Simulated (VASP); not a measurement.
# Valence levels at Γ of a (110) GaAs layer under biaxial tension, from (001) and (111) deformation potentials

Strain splits the top of the valence band of GaAs, and the orbital character of the highest level decides which polarisation of light couples to the band edge. For layers grown on (001) or (111), one deformation potential is enough to describe the splitting. A (110) layer needs both. We ask whether $b$ from (001) calculations and $d$ from (111) calculations give the levels of a layer stretched by 1.5 % in the (110) plane, and which p orbital dominates the highest one.

## Strain acting on three p orbitals

Let $\varepsilon_\parallel$ be the strain in the plane, $\varepsilon_\perp$ that along the normal, and $\delta=\varepsilon_\perp-\varepsilon_\parallel$. In cube axes a (110) layer has

$$\varepsilon_{zz}=\varepsilon_\parallel,\qquad \varepsilon_{xx}=\varepsilon_{yy}=\tfrac12(\varepsilon_\perp+\varepsilon_\parallel),\qquad \varepsilon_{xy}=\tfrac12\delta .$$

We start from the orbital Hamiltonian of Pikus and Bir, linear in strain and restricted to the three valence p orbitals. The common shift with volume is dropped, because only splittings are wanted. The diagonal term for the z orbital is $2b[\varepsilon_{zz}-(\varepsilon_{xx}+\varepsilon_{yy})/2]$, those for x and y follow by permutation, and x and y are coupled by $\sqrt3\,d\,\varepsilon_{xy}$. For the (110) layer this matrix is diagonal in orbitals along [001], [110] and [1−10]:

$$E_{001}=-b\delta,\qquad E_{110}=\tfrac12(b+\sqrt3 d)\delta,\qquad E_{1\bar10}=\tfrac12(b-\sqrt3 d)\delta .$$

The three shifts sum to zero. In an isotropic medium $d=\sqrt3\,b$, and the two in-plane orbitals then shift alike, as they must.

## Adding spin–orbit coupling

We take the spin–orbit coupling to be that of the unstrained crystal. With suitable spins and phases it adds $-t$, where $t=\Delta_0/3$, between every pair of the three orbitals, and each level is twofold. The secular equation is

$$\lambda^3+c_1\lambda-c_0=0,$$

$$c_1=E_{001}E_{110}+E_{001}E_{1\bar10}+E_{110}E_{1\bar10}-3t^2,$$

$$c_0=E_{001}E_{110}E_{1\bar10}-t^2(E_{001}+E_{110}+E_{1\bar10})-2t^3 .$$

Its three real roots are

$$\lambda_k=p\cos\!\left(\varphi-\tfrac{2\pi k}{3}\right),\qquad p=2\sqrt{-c_1/3},\qquad \varphi=\tfrac13\arccos\frac{4c_0}{p^3}.$$

Without strain they are $t$, $t$ and $-2t$, which restores the splitting $\Delta_0$.

## How $b$ and $d$ are read off

In (001) and (111) layers the two in-plane orbitals shift equally. Their heavy-hole combination does not mix with the orbital along the normal, so its height above the mean of the three levels is linear in strain:

$$h_{001}=\frac{\Delta_0}{3}-b\,\delta,\qquad h_{111}=\frac{\Delta_0}{3}-\frac{d\,\delta}{\sqrt3}.$$

The difference between a compressed and a stretched layer removes a constant $\Delta_0$. A change of $\Delta_0$ proportional to strain would not cancel; it would be absorbed in $b$ and $d$.

## The numbers for GaAs

| quantity | symbol | value | unit | origin |
| --- | --- | --- | --- | --- |
| spin-orbit splitting of the unstrained crystal | $\Delta_0$ | 0.3367 | eV | computed [1] |
| strain along the normal [110] of the case to be predicted | $\varepsilon_\perp^*$ | −0.7810 | % | computed [2] |
| imposed in-plane strain of the case to be predicted | $\varepsilon_\parallel^*$ | 1.5 | % | imposed in the run |

[1] Computed: VASP 6.6.1, plane waves and PAW, r2SCAN with spin-orbit coupling, on cells and atoms relaxed with LDA.

[2] Computed: VASP 6.6.1, plane waves and PAW, LDA, atoms relaxed at each strain.

The (001) layers give $b$.

Biaxial (001) rows: depth of the second and third valence levels at Γ below the top; δ = ε⊥ − ε∥ (computed: VASP 6.6.1, plane waves and PAW, r2SCAN with spin-orbit coupling, on cells and atoms relaxed with LDA; strains from the relaxation):

| ε∥ (%) | ε⊥ (%) | δ (%) | v₂ (eV) | v₃ (eV) |
| --- | --- | --- | --- | --- |
| −1.0 | 0.905 | 1.905 | 0.0701 | 0.3889 |
| 1.0 | −0.924 | −1.924 | 0.0826 | 0.3876 |

The heavy-hole level is the top one under compression and the second one under tension:

$$h^{(c)}_{001}=\frac{0.0701+0.3889}{3}=0.1530\ \text{eV}$$

$$h^{(t)}_{001}=\frac{0.0826+0.3876}{3}-0.0826=0.07413\ \text{eV}$$

With $\delta$ in per cent, a factor of 100 enters:

$$b=-100\times\frac{0.1530-0.07413}{1.905-(-1.924)}=-2.060\ \text{eV}$$

The (111) layers give $d$ in the same way.

Biaxial (111) rows: depth of the second and third valence levels at Γ below the top; δ = ε⊥ − ε∥ (computed: VASP 6.6.1, plane waves and PAW, r2SCAN with spin-orbit coupling, on cells and atoms relaxed with LDA; strains from the relaxation):

| ε∥ (%) | ε⊥ (%) | δ (%) | v₂ (eV) | v₃ (eV) |
| --- | --- | --- | --- | --- |
| −1.0 | 0.472 | 1.472 | 0.0779 | 0.3968 |
| 1.0 | −0.466 | −1.466 | 0.0831 | 0.3868 |

$$h^{(c)}_{111}=\frac{0.0779+0.3968}{3}=0.1582\ \text{eV}$$

$$h^{(t)}_{111}=\frac{0.0831+0.3868}{3}-0.0831=0.07353\ \text{eV}$$

$$d=-100\sqrt3\times\frac{0.1582-0.07353}{1.472-(-1.466)}=-4.992\ \text{eV}$$

Because the atoms were relaxed, $d$ includes the effect of the displacement between the Ga and As sublattices that shear produces. The same linear response acts in the (110) layer.

For that layer,

$$\delta^*=-0.7810-1.500=-2.281\ \%$$

and the orbital shifts, with $\sqrt3\,d=-8.646$ eV, are

$$E_{001}=-(-2.060)\times\frac{-2.281}{100}=-0.04699\ \text{eV}$$

$$E_{110}=\frac{(-2.060-8.646)\times(-2.281)}{200}=0.1221\ \text{eV}$$

$$E_{1\bar10}=\frac{(-2.060+8.646)\times(-2.281)}{200}=-0.07512\ \text{eV}$$

The spin–orbit element is $t=0.3367/3=0.1122$ eV, comparable with the largest orbital shift, so neither effect can be treated as a small correction to the other. The coefficients of the cubic are

$$c_1=-0.005737+0.003530-0.009172-3\times0.1122^2=-0.04915\ \text{eV}^2$$

$$c_0=4.310\times10^{-4}+1.259\times10^{-7}-2\times0.1122^3=-0.002394\ \text{eV}^3$$

The tiny middle term in $c_0$ comes only from rounding in the sum of the shifts. Then

$$p=2\sqrt{0.04915/3}=0.2560\ \text{eV}$$

$$\varphi=\tfrac13\arccos\frac{4\times(-0.002394)}{0.2560^3}=0.7261\ \text{rad}$$

$$\lambda_0=0.2560\cos(0.7261)=0.1914\ \text{eV}$$

$$\lambda_1=0.2560\cos(0.7261-2\pi/3)=0.05149\ \text{eV}$$

$$\lambda_2=0.2560\cos(0.7261-4\pi/3)=-0.2429\ \text{eV}$$

The depths below the top level are

$$v_2^*=0.1914-0.05149=0.140\ \text{eV},\qquad v_3^*=0.1914-(-0.2429)=0.4343\ \text{eV}.$$

The eigenvector equations make the share of orbital $i$ in the top level proportional to $1/(\lambda_0-E_i-t)^2$. After normalisation the shares are as follows.

Shares of the three p orbitals in the top level (squared components of the eigenvector, each proportional to 1/(λ₀ − E_i − t)²) (arithmetic):

| orbital | share |
| --- | --- |
| [001] | 0.10 |
| [110] | 0.84 |
| [1−10] | 0.06 |

The orbital along the layer normal [110] therefore dominates. Transitions from this level to the s-like conduction-band edge at Γ couple mainly to light polarised along the normal.

## Against the full calculation

| step | symbol | value | unit |
| --- | --- | --- | --- |
| heavy-hole level above the mean of the three levels, compressed (001) row (it is the top level) | $h^{(c)}_{001}$ | 0.1530 | eV |
| the same, stretched (001) row (it is the second level) | $h^{(t)}_{001}$ | 0.07413 | eV |
| shear deformation potential b | $b$ | −2.060 | eV |
| heavy-hole level above the mean of the three levels, compressed (111) row (it is the top level) | $h^{(c)}_{111}$ | 0.1582 | eV |
| the same, stretched (111) row (it is the second level) | $h^{(t)}_{111}$ | 0.07353 | eV |
| shear deformation potential d | $d$ | −4.992 | eV |
| shear measure of the (110) layer | $\delta^*$ | −2.281 | % |
| shift of the p orbital along [001] | $E_{001}$ | −0.04699 | eV |
| shift of the p orbital along the normal [110] | $E_{110}$ | 0.1221 | eV |
| shift of the p orbital along [1−10] | $E_{1\bar10}$ | −0.07512 | eV |
| size of the spin-orbit coupling; the matrix element between any two of the three orbitals is −t | $t$ | 0.1122 | eV |
| coefficient of λ in the secular cubic | $c_1$ | −0.04915 | eV² |
| constant term of the cubic, the determinant | $c_0$ | −0.002394 | eV³ |
| amplitude of the trigonometric solution (the three shifts sum to zero) | $p$ | 0.2560 | eV |
| angle | $\varphi$ | 0.7261 | rad |
| top level, from the mean | $\lambda_0$ | 0.1914 | eV |
| second level, from the mean | $\lambda_1$ | 0.05149 | eV |
| third level, from the mean | $\lambda_2$ | −0.2429 | eV |
| depth of the second level | $v_2^*$ | 0.140 | eV |
| depth of the third level | $v_3^*$ | 0.4343 | eV |

| quantity | this estimate | held against | unit | estimate less reference |
| --- | --- | --- | --- | --- |
| depth of the second valence level | 0.140 | 0.136 (a) | eV | +0.0040 (+2.9 %) |
| depth of the third valence level | 0.4343 | 0.4262 (a) | eV | +0.0081 (+1.9 %) |

(a) Full calculation of the (110) layer, as in [1].

The reference is a direct calculation of the strained (110) layer at the same level of theory. Only the two strains of that layer entered the estimate. The comparison thus tests the tensor form and the linearity of the law, not the accuracy of the computed potentials for a real crystal.

Both depths come out slightly too large. Terms of second order in the strain are an obvious suspect, and the (111) data show that such terms exist. Measured from $\Delta_0/3$, the heavy-hole level moves by about 0.046 eV under compression but only about 0.039 eV under tension, for nearly equal sizes of $\delta$.

It would be wrong, though, to carry the weaker slope of the stretched (111) layer over to the (110) layer as a smaller $|d|$. The difference between opposite strains cancels the second-order part, so $d$ is already close to the slope at zero strain. The second-order terms themselves depend on the direction of the strain. LDA calculations without spin–orbit coupling show this in the band gap: it falls almost linearly with tension in the (110) plane, but ever more slowly with tension in the (111) plane. The miss may therefore come from second-order terms specific to the (110) strain, or from the change of $\Delta_0$ with volume. The (001) and (111) layers used here do not fix the former.

For GaAs at this strain, the linear law is good to about 0.01 eV in the level depths. Larger strains make the second-order terms more important, and the three-orbital model fails once strain mixes in other bands appreciably.

## The compressed (110) layer

The same law gives the top level of a layer compressed in the (110) plane. The signs of the orbital shifts then reverse, and [1−10] lies above [001] before spin–orbit coupling mixes them. The resulting in-plane polarisation of the band edge would test the difference between $d$ and $\sqrt3\,b$, the anisotropy of the crystal's response, more directly than the stretched layer does.

Wall times in the study that this comes from, which may hold more runs than are used here (VASP, GaAs, 2 atoms, cutoff 450 eV), on shared hosts:

| run | level | k-mesh | hardware | runs | wall time |
| --- | --- | --- | --- | --- | --- |
| cell relaxation | LDA | 9×9×9 | 8 MPI ranks of Intel Xeon 6975P-C (Granite Rapids) | 4 | 2.4 to 4.2 s each |
| relaxation of atoms | LDA | 9×9×9 | 2 MPI ranks of Intel Xeon 6975P-C (Granite Rapids) | 33 | 4.6 to 35 s each |
| SCF and bands | r2SCAN, spin-orbit | 7×7×7 | 2 MPI ranks of Intel Xeon 6975P-C (Granite Rapids) | 18 | 2.5 to 9.8 min each |
| cell relaxation | LDA | 9×9×9 | 8 MPI ranks of AMD EPYC 7R43 (Zen 3) | 2 | 5.2 to 9.2 s each |
| relaxation of atoms | LDA | 9×9×9 | 2 MPI ranks of AMD EPYC 7R43 (Zen 3) | 21 | 15 to 41 s each |
| SCF and bands | r2SCAN, spin-orbit | 7×7×7 | 2 MPI ranks of AMD EPYC 7R43 (Zen 3) | 9 | 7 to 14 min each |
